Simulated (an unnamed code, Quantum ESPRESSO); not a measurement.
# STM maps of Cu(100), 3 layers, 2×2 cell, C on a bridge site, part 4 of 4

Wanted: constant-height and constant-current maps of Cu(100), 3 layers, 2×2 cell, C on a bridge site.

Quantum ESPRESSO 7.5; plane-wave DFT, LDA, GBRV ultrasoft pseudopotentials; geometry and cross-check by the unnamed code with PAW datasets.

So far. Step 2 (Relaxation with the unnamed code): The relaxation lowers the energy by 63 meV an atom. Held were the atoms numbered 1, 2, 3 and 4; the forces quoted are those on the free ones. Step 4 (Potential by pp.x): The vacuum slopes by 74 meV/Å, alike on both sides: the field of the images of an uncorrected polar slab, so these levels are no clean work functions.

**9. Cross-check with the unnamed code**

A second code with its own PAW datasets, on the same atoms.

Level of this step: plane-wave DFT, PBE, unnamed-code PAW (unnamed code).

input.yaml reads:

```yaml
crystal:
  lattice:
    - [5.1053109602, 0.0, 0.0]
    - [0.0, 5.1053109602, 0.0]
    - [0.0, 0.0, 20.61]
  atoms:
    - { symbol: Cu, position: [0.0, 0.0, 0.3639010189] }
    - { symbol: Cu, position: [0.0, 0.5, 0.3639010189] }
    - { symbol: Cu, position: [0.5, 0.0, 0.3639010189] }
    - { symbol: Cu, position: [0.5, 0.5, 0.3639010189] }
    - { symbol: Cu, position: [0.25, 0.2491707659, 0.4500626246] }
    - { symbol: Cu, position: [0.25, 0.7508292341, 0.4500626246] }
    - { symbol: Cu, position: [0.75, 0.2502020871, 0.4495023798] }
    - { symbol: Cu, position: [0.75, 0.7497979129, 0.4495023798] }
    - { symbol: Cu, position: [-0.0173624674, 0.0, 0.5382784493] }
    - { symbol: Cu, position: [-0.0012797793, 0.5, 0.5374476047] }
    - { symbol: Cu, position: [0.5173624674, 0.0, 0.5382784493] }
    - { symbol: Cu, position: [0.5012797793, 0.5, 0.5374476047] }
    - { symbol: C, position: [0.25, 0.0, 0.5943662972] }
kpoints:
  mp_grid: { grid: [8, 8, 1] }
hamiltonian:
  xc: pbe
scf:
  occupations: { method: fermi_dirac, width: 0.05 }
  convergence: { dr2_threshold: 1.0e-08 }
output:
  band_densities:
    - { e_range: [-0.5, 0.0] }
    - { e_range: [0.0, 0.5] }
    - { e_range: [-1.5, 0.0] }
  write_potential: true
  write_density: true
  volumetric_format: npy
```

The run is started by

```sh
dft run input.yaml --threads 4 --pin off --max-ram 8192MiB --backend cpu --events-out ev --progress --plain --runs-dir out
```

Numbers of over 12 decimals in the logs are rounded to 6 here.

The log of the run:

```text
[...]
Crystal: 13 atoms, lattice volume = 537.183 Å³
Basis set: ecut = 420 eV, 10477 PW (Γ)
Bands: 140, of which v1, the nominal top of the filled ones, is band 116 counted from 1 (115 counted from 0)
Symmetry: 4 space group operations
[...]
k-points: 25 of 64
[...]
SCF iter   1: F=—  HF=-79744.549592 eV  |F-HF|=—  |Δ(HF+E_count)|=         —  Δρ=5.09e-3  dr2=6.97e-1  ethr=1.77e-3  ⟨swp⟩=9.2  Hψ=15871  notcnv=0  defer=168
[...]
SCF iter  12: F=-79744.540358 eV  HF=-79744.540358 eV  |F-HF|=1.08e-8  |Δ(HF+E_count)|=   7.51e-8  Δρ=1.41e-6  dr2=9.59e-9  ethr=4.31e-12  ⟨swp⟩=15.7  Hψ=17466  notcnv=0
SCF 1 converged in 12 iterations: F = -79744.540358 eV  dr2 = 9.59e-9
[...]
WARN: The output density's exchange-correlation potential varies sharply where the density is thin. Do not read a vacuum level from v_tot or v_xc, or from such a field of the output density. On a cell that repeats whose density bears no net charge and no dipole along the vacuum's axis use v_es (v_loc + v_h of the components); under efield.dipole_correction with no amplitude use v_es + v_field, which holds any externa [...]
SCF converged after 12 iterations
Free energy (F): -79744.540358 eV
[...]
Internal energy: -79744.498297 eV  (E = F + TS)
E sigma→0 (E₀):  -79744.519327 eV
Entropy (-TS):   -0.042062 eV (-3.236 meV/atom)
Fermi energy:    0.961956 eV
[...]
--- Band table (eV; the first three rows and the last of 25) ---
  k-point 0: bands = [... 112 lower, 0.1650, 0.6319, 0.6553, 0.6955, 0.9225, 0.9256, 1.0254, 2.4929, ... 20 higher]
  k-point 1: bands = [... 112 lower, 0.0436, 0.3391, 0.6647, 0.7993, 1.0654, 1.0662, 1.5777, 2.5666, ... 20 higher]
  k-point 2: bands = [... 112 lower, -0.3395, 0.6115, 0.6658, 0.9930, 1.2620, 1.4568, 1.7993, 2.6070, ... 20 higher]
  k-point 24: bands = [... 112 lower, -0.5423, -0.1984, 0.1525, 0.2527, 0.5009, 1.2590, 1.9271, 2.7046, ... 20 higher]
--- Band densities, each state counted as filled ---
  window                                       electrons  max residual (eV)  cut levels
  e_range: [-0.5, 0]                            2.843750             1.1e-5           0
  e_range: [0, 0.5]                             2.218750             4.3e-5           0
  e_range: [-1.5, 0]                           13.156250             1.1e-5           0
```

Run time: 95 s. Hardware: 4 threads of Arm Neoverse V1, shared host; peak memory 2.9 GiB.

Read from the output:

* free energy: -79744.5404 eV
* energy at zero smearing: -79744.5193 eV
* smearing term TS: 0.04206 eV
* Fermi energy: 0.9620 eV
* corrugation, -0.5 to 0 eV, current set at 2.5 Å: 1.314 Å
* corrugation, -0.5 to 0 eV, current set at 3.5 Å: 1.141 Å
* decay constant κ of the states from -0.5 to 0 eV (the density falls as exp(−2κz)): 1.323 Å⁻¹
* apparent barrier height (κ/0.512)², -0.5 to 0 eV: 6.665 eV
* corrugation, 0 to 0.5 eV, current set at 2.5 Å: 1.356 Å
* corrugation, 0 to 0.5 eV, current set at 3.5 Å: 0.8072 Å
* decay constant κ of the states from 0 to 0.5 eV (the density falls as exp(−2κz)): 1.299 Å⁻¹
* apparent barrier height (κ/0.512)², 0 to 0.5 eV: 6.431 eV
* corrugation, -1.5 to 0 eV, current set at 2.5 Å: 1.017 Å
* corrugation, -1.5 to 0 eV, current set at 3.5 Å: 0.8089 Å

Tip height over the top atom over a1 and a2. Window -0.5 to 0 eV about the Fermi level; constant current, set by the mean density at 2.5 Å.

Ten even steps from '0' (1.68 Å) to '9' (2.99 Å), each cell a mean:
```
788999999999999988776654433333445667
788899999999999888776554433233445567
778888999999988887766544332223344566
677788888888888777665543322222334556
566777788888777766554433221112233445
555666777777766655544322111111122344
444555566666555544433221100000112233
333444445554444433322111000000011122
222233333333333222211100000000000111
111222222222222211111000000000000011
111111122222111111110000000000000001
111112222222221111110000000000000001
122222333333322222111100000000000111
223334444444443332221110000000001112
344455555555555444332211100000111223
455566666666666555443322111011122334
566677777777777666554432211111223445
667778888888887776655443222122234455
777888899999888877765544322222344556
778889999999998887776554332223345567
788899999999999888776654433333445667
788999999999999988776654433333445667
```
Columns: a1 from 0 to 0.972; rows upwards: a2 from 0 to 0.972.

Tip height over the top atom over a1 and a2. Window -0.5 to 0 eV about the Fermi level; constant current, set by the mean density at 3.5 Å.

Ten even steps from '_' (2.76 Å) to '@' (3.89 Å), each cell a mean:
```
%%%%%%@@@@@@@@@@@@@@@@@@@@@@@@@@%%%%%%####****++++==========++++****####
##%%%%%%@@@@@@@@@@@@@@@@@@@@@@%%%%%%######****++++==========++++****####
##%%%%%%%%@@@@@@@@@@@@@@@@@@%%%%%%%%####****++++==============++++****##
######%%%%%%%%%%@@@@@@%%%%%%%%%%######****++++====----------====++++****
**########%%%%%%%%%%%%%%%%%%########****++++====--------------====++++**
++******######################******++++++====----::::::::::----====++++
++++++**************************++++++====----::::..........::::----====
======++++++++**********++++++++======----::::::..............::::::----
----==========++++++++++==========----::::::....______________....::::::
::--------==================--------::::......__________________......::
::::----------==========----------::::......______________________......
::::--------==============--------::::::......__________________......::
------==========================------::::......______________......::::
--======++++++++++++++++++++++======----::::::......______......::::::--
==++++++**********************++++++====----::::::..........::::::----==
++++******##################******++++++====----::::::::::::::----====++
****########%%%%%%%%%%%%%%########****++++====------::::::------====++++
######%%%%%%%%%%%%%%%%%%%%%%%%%%######****++++====----------====++++****
####%%%%%%%%@@@@@@@@@@@@@@%%%%%%%%######****++++====------====++++****##
##%%%%%%@@@@@@@@@@@@@@@@@@@@@@%%%%%%######****++++==========++++****####
%%%%%%@@@@@@@@@@@@@@@@@@@@@@@@@@%%%%%%####****++++==========++++****####
%%%%%%@@@@@@@@@@@@@@@@@@@@@@@@@@%%%%%%####****++++==========++++****####
```
Columns: a1 from 0 to 0.972; rows upwards: a2 from 0 to 0.972.

**10. SCF with pw.x, with smearing = mv**

A sensitivity test on the input.

Level of this step: plane-wave DFT, LDA, GBRV ultrasoft pseudopotentials (Quantum ESPRESSO 7.5).

scf.w0.in reads:

```
&control
  prefix = 'scf.w0'
  outdir = './out'
  pseudo_dir = './pseudo'
  calculation = 'scf'
  tprnfor = .true.
/
&system
  ibrav = 0
  nat = 13
  ntyp = 2
  ecutwfc = 40
  ecutrho = 200
  occupations = 'smearing'
  smearing = 'mv'
  degauss = 0.01
/
&electrons
  conv_thr = 1e-07
  mixing_beta = 0.4
  electron_maxstep = 120
  mixing_mode = 'local-TF'
/
ATOMIC_SPECIES
  Cu  63.5460  cu_lda_v1.2.uspp.F.UPF
  C   12.0110  c_lda_v1.2.uspp.F.UPF
CELL_PARAMETERS angstrom
  5.10531096020000 0.00000000000000 0.00000000000000
  0.00000000000000 5.10531096020000 0.00000000000000
  0.00000000000000 0.00000000000000 20.61000000000000
ATOMIC_POSITIONS crystal
  Cu  0.000000000000 0.000000000000 0.363901018900
  Cu  0.000000000000 0.500000000000 0.363901018900
  Cu  0.500000000000 0.000000000000 0.363901018900
  Cu  0.500000000000 0.500000000000 0.363901018900
  Cu  0.250000000000 0.249170765928 0.450062624627
  Cu  0.250000000000 0.750829234072 0.450062624627
  Cu  0.750000000000 0.250202087067 0.449502379770
  Cu  0.750000000000 0.749797912933 0.449502379770
  Cu  -0.017362467417 0.000000000000 0.538278449291
  Cu  -0.001279779258 0.500000000000 0.537447604733
  Cu  0.517362467417 0.000000000000 0.538278449291
  Cu  0.501279779258 0.500000000000 0.537447604733
  C   0.250000000000 0.000000000000 0.594366297196
K_POINTS automatic
  4 4 1 0 0 0
```

The run is started by

```sh
OMP_NUM_THREADS=1 mpirun -n 4 pw.x -nk 1 -in scf.w0.in > scf.w0.out
```

The log of the run:

```text
[banner, memory and clock lines left out]
Program PWSCF v.7.5 starts
[citation notice left out]

[...]
Message from routine setup:
[...]
bravais-lattice index     =            0
     lattice parameter (alat)  =       9.6476  a.u.
     unit-cell volume          =    3625.0917 (a.u.)^3
     number of atoms/cell      =           13
     number of atomic types    =            2
     number of electrons       =       232.00
     number of Kohn-Sham states=          139
     kinetic-energy cutoff     =      40.0000  Ry
     charge density cutoff     =     200.0000  Ry
     scf convergence threshold =      1.0E-07
     mixing beta               =       0.4000
     number of iterations used =            8  local-TF  mixing
     Exchange-correlation= SLA  PZ   NOGX NOGC
                           (   1   1   0   0   0   0   0)

[...]
PseudoPot. # 1 for Cu read from file:
     ./pseudo/cu_lda_v1.2.uspp.F.UPF
     Pseudo is Ultrasoft + core correction, Zval = 19.0
     Generated by new atomic code, or converted to UPF format
     Using radial grid of  867 points,  6 beta functions with:
                l(1) =   0
                l(2) =   0
                l(3) =   1
                l(4) =   1
                l(5) =   2
                l(6) =   2
     Q(r) pseudized with  8 coefficients,  rinner =    1.150   1.150   1.150
                                                       1.150   1.150

     PseudoPot. # 2 for C  read from file:
     ./pseudo/c_lda_v1.2.uspp.F.UPF
     Pseudo is Ultrasoft + core correction, Zval =  4.0
     Generated by new atomic code, or converted to UPF format
     Using radial grid of  721 points,  4 beta functions with:
                l(1) =   0
                l(2) =   0
                l(3) =   1
                l(4) =   1
     Q(r) pseudized with  8 coefficients,  rinner =    1.100   1.100   1.100

     atomic species   valence    mass     pseudopotential
     Cu               19.00    63.54600     Cu( 1.00)
     C                 4.00    12.01100     C ( 1.00)

      4 Sym. Ops. (no inversion) found ( 2 have fractional translation)

[...]
number of k points=     9  Marzari-Vanderbilt smearing, width (Ry)=  0.0100
[...]
Dense  grid:   173239 G-vectors     FFT dimensions: (  48,  45, 180)

     Smooth grid:   124021 G-vectors     FFT dimensions: (  40,  40, 160)

     Initial potential from superposition of free atoms

     starting charge     219.9999, renormalised to     232.0000

     negative rho (up, down):  7.550E-04 0.000E+00
     Starting wfcs are  160 randomized atomic wfcs

     Self-consistent Calculation

     iteration #  1     ecut=    40.00 Ry     beta= 0.40
     Davidson diagonalization with overlap
     ethr =  1.00E-02,  avg # of iterations =  9.9

     negative rho (up, down):  1.689E-01 0.000E+00

     total energy              =   -4834.08026476 Ry
     estimated scf accuracy    <     156.48155176 Ry

     iteration #  2     ecut=    40.00 Ry     beta= 0.40
[...]
negative rho (up, down):  9.035E-02 0.000E+00

[...]
total energy              =   -4853.03236291 Ry
     estimated scf accuracy    <       5.43304268 Ry

     iteration #  3     ecut=    40.00 Ry     beta= 0.40
[...]
negative rho (up, down):  5.191E-02 0.000E+00

[...]
total energy              =   -4853.18998460 Ry
     estimated scf accuracy    <       1.00476633 Ry

     iteration #  4     ecut=    40.00 Ry     beta= 0.40
[...]
negative rho (up, down):  4.223E-02 0.000E+00

[...]
total energy              =   -4853.32435618 Ry
     estimated scf accuracy    <       0.10523987 Ry

     iteration #  5     ecut=    40.00 Ry     beta= 0.40
[...]
negative rho (up, down):  2.348E-02 0.000E+00

[...]
total energy              =   -4853.31971895 Ry
     estimated scf accuracy    <       0.06741773 Ry

     iteration #  6     ecut=    40.00 Ry     beta= 0.40
[...]
negative rho (up, down):  1.469E-02 0.000E+00

[...]
total energy              =   -4853.31970032 Ry
     estimated scf accuracy    <       0.04537337 Ry

[...]
iteration # 16     ecut=    40.00 Ry     beta= 0.40
[...]
negative rho (up, down):  9.237E-04 0.000E+00

[...]
total energy              =   -4853.31954020 Ry
     estimated scf accuracy    <       0.00001021 Ry

     iteration # 17     ecut=    40.00 Ry     beta= 0.40
[...]
negative rho (up, down):  6.455E-04 0.000E+00

[...]
total energy              =   -4853.31953922 Ry
     estimated scf accuracy    <       0.00000182 Ry

     iteration # 18     ecut=    40.00 Ry     beta= 0.40
[...]
negative rho (up, down):  4.526E-04 0.000E+00

[...]
total energy              =   -4853.31953861 Ry
     estimated scf accuracy    <       0.00000076 Ry

     iteration # 19     ecut=    40.00 Ry     beta= 0.40
[...]
negative rho (up, down):  3.731E-04 0.000E+00

[...]
End of self-consistent calculation

          k = 0.0000 0.0000 0.0000 ( 15523 PWs)   bands (ev):

  -111.9412-111.9334-111.3610-111.3560-111.2336-111.2286-110.9272-110.9223
  -110.8702-110.8653-110.8065-110.8016 -70.0628 -70.0097 -69.6719 -69.6644
   -69.5951 -69.5606 -69.2419 -69.2043 -69.2015 -69.1906 -69.1846 -69.1728
   -69.1072 -69.0770 -69.0704 -69.0647 -69.0592 -69.0468 -68.8179 -68.7954
   -68.7908 -68.7601 -68.7568 -68.7472 -68.7429 -68.7228 -68.7186 -68.7029
   -68.6989 -68.6796 -68.6754 -68.6623 -68.6576 -68.6443 -68.6265 -68.6221
   -10.0640  -7.8082  -5.2645  -4.5989  -4.5903  -4.3682  -4.3432  -4.3348
    -4.2843  -4.1876  -3.9510  -3.9169  -3.7443  -3.7290  -3.6585  -3.6550
    -3.5423  -3.2907  -3.0657  -3.0334  -2.8940  -2.8813  -2.7778  -2.7459
    -2.7441  -2.6622  -2.5683  -2.5393  -2.4501  -2.4357  -2.4355  -2.4073
    -2.3514  -2.3077  -2.2006  -2.1566  -2.0812  -2.0774  -1.9146  -1.8709
    -1.8249  -1.8055  -1.7035  -1.6170  -1.6129  -1.4809  -1.4244  -1.4183
    -1.4026  -1.3863  -1.3568  -1.2839  -1.2732  -1.2655  -1.1763  -1.1641
    -1.1345  -1.1183  -1.0634  -1.0621  -1.0542  -1.0101  -0.7106  -0.6662
    -0.3671   0.0865   0.0983   0.1550   0.3653   0.3690   0.4902   1.9469
     2.3207   2.9033   3.2190   3.3040   3.7295   3.9552   5.2847   5.4110
     5.8653   6.0356   6.2565   6.3031   6.6572   7.2059   7.5562   7.9251
     8.1376   8.1443   8.5507

          k = 0.0000 0.2500 0.0000 ( 15493 PWs)   bands (ev):

  -111.9412-111.9334-111.3603-111.3567-111.2329-111.2293-110.9271-110.9222
  -110.8703-110.8653-110.8065-110.8016 -70.0627 -70.0097 -69.6715 -69.6640
   -69.5951 -69.5606 -69.2341 -69.2069 -69.1996 -69.1897 -69.1855 -69.1800
   -69.0984 -69.0761 -69.0714 -69.0639 -69.0600 -69.0557 -68.8178 -68.7890
   -68.7845 -68.7601 -68.7569 -68.7471 -68.7429 -68.7293 -68.7250 -68.7029
   -68.6989 -68.6797 -68.6754 -68.6627 -68.6580 -68.6443 -68.6265 -68.6221
   -10.0054  -7.4956  -5.3033  -5.0042  -4.4088  -4.3352  -4.2864  -4.2599
    -4.1654  -4.0402  -3.8736  -3.8728  -3.7312  -3.6563  -3.6152  -3.5347
    -3.4689  -3.2997  -3.0893  -3.0818  -2.9713  -2.8760  -2.8476  -2.8235
    -2.7996  -2.7658  -2.5823  -2.5017  -2.4682  -2.4655  -2.4223  -2.3834
    -2.3017  -2.2795  -2.2357  -2.1707  -2.1681  -2.0737  -2.0626  -1.9344
    -1.8150  -1.7709  -1.7674  -1.7235  -1.6861  -1.6307  -1.5627  -1.5436
    -1.4861  -1.4453  -1.4341  -1.3933  -1.3603  -1.3210  -1.3001  -1.2539
    -1.2189  -1.2086  -1.1999  -1.1354  -1.0891  -1.0406  -1.0090  -0.9465
    -0.9310   0.0823   0.1303   0.4454   0.7143   0.8951   1.2615   2.0651
     2.4611   2.8074   3.0662   3.4480   3.9338   4.2091   5.0475   5.0710
     5.6506   6.0908   6.4055   6.4350   6.7202   7.0285   7.8539   8.1256
     8.1826   8.4300   8.8268

[...]
the Fermi energy is     0.4261 ev

!    total energy              =   -4853.31953858 Ry
     estimated scf accuracy    <       0.00000007 Ry
     smearing contrib. (-TS)   =      -0.00170422 Ry
     internal energy E=F+TS    =   -4853.31783436 Ry

     The total energy is F=E-TS. E is the sum of the following terms:
     one-electron contribution =  -29335.33694794 Ry
     hartree contribution      =   14675.62609270 Ry
     xc contribution           =    -461.47583671 Ry
     ewald contribution        =   10267.86885760 Ry

     convergence has been achieved in  19 iterations

     negative rho (up, down):  3.731E-04 0.000E+00

     Forces acting on atoms (cartesian axes, Ry/au):

     atom    1 type  1   force =     0.00160748   -0.00000000    0.02372376
     atom    2 type  1   force =    -0.00004515    0.00000000    0.02205843
     atom    3 type  1   force =    -0.00160748    0.00000000    0.02372376
     atom    4 type  1   force =     0.00004515    0.00000000    0.02205843
     atom    5 type  1   force =     0.00000000    0.00008415   -0.00176034
     atom    6 type  1   force =     0.00000000   -0.00008415   -0.00176034
     atom    7 type  1   force =     0.00000000   -0.00077053    0.00049271
     atom    8 type  1   force =     0.00000000    0.00077053    0.00049271
     atom    9 type  1   force =     0.00679460    0.00000000   -0.00679627
     atom   10 type  1   force =    -0.00071429    0.00000000   -0.02096566
     atom   11 type  1   force =    -0.00679460    0.00000000   -0.00679627
     atom   12 type  1   force =     0.00071429    0.00000000   -0.02096566
     atom   13 type  2   force =     0.00000000    0.00000000   -0.03350527

     Total force =     0.065569     Total SCF correction =     0.001169

[...]
```

Beside the run it was changed from:

```csv
quantity,this run,unchanged run,difference
free energy (eV),-66032.78,-66032.81,0.030
SCF iterations,19,20,
```

The free energy moves by +2.3 meV an atom.

**11. Results**

```yaml
corrugation_minus_0p5_to_0_ev_current_set_at_2p5_a: 1.31 Å
corrugation_0_to_0p5_ev_current_set_at_2p5_a: 1.35 Å
corrugation_minus_1p5_to_0_ev_current_set_at_2p5_a: 1.06 Å
```

**Reading.** The largest range of heights, 1.35 Å, belongs to the window 0 to 0.5 eV. For filled states (-0.5 to 0 eV) the brightest point lies 0.0 Å, in the plane, from a top C atom, and the map's contrast (largest over least) is 71. For empty states (0 to 0.5 eV) the brightest point lies 0.0 Å, in the plane, from a top C atom, and the map's contrast (largest over least) is 24. Corrugations from the two codes differ by at most 0.04 Å. The unnamed code ran under PBE. The images are Tersoff-Hamann maps for an s-wave tip at heights below those of a real microscope, with no tip-induced band bending.

[Logs are printed without paths, hosts, clocks, repeated set-up lines and the standing remarks that a program may print on its own settings, such as how far it seeks lower states.]

[Hosts, paths, dates, database ids (printed as entryN), source tags and the programs' standing remarks are cut or masked in the printed files.]

[Maps of the electrostatic potential energy from the unnamed code leave out the sawtooth potential of an applied field or a dipole correction, so their vacuum need not be flat; planar profiles and work functions include it.]
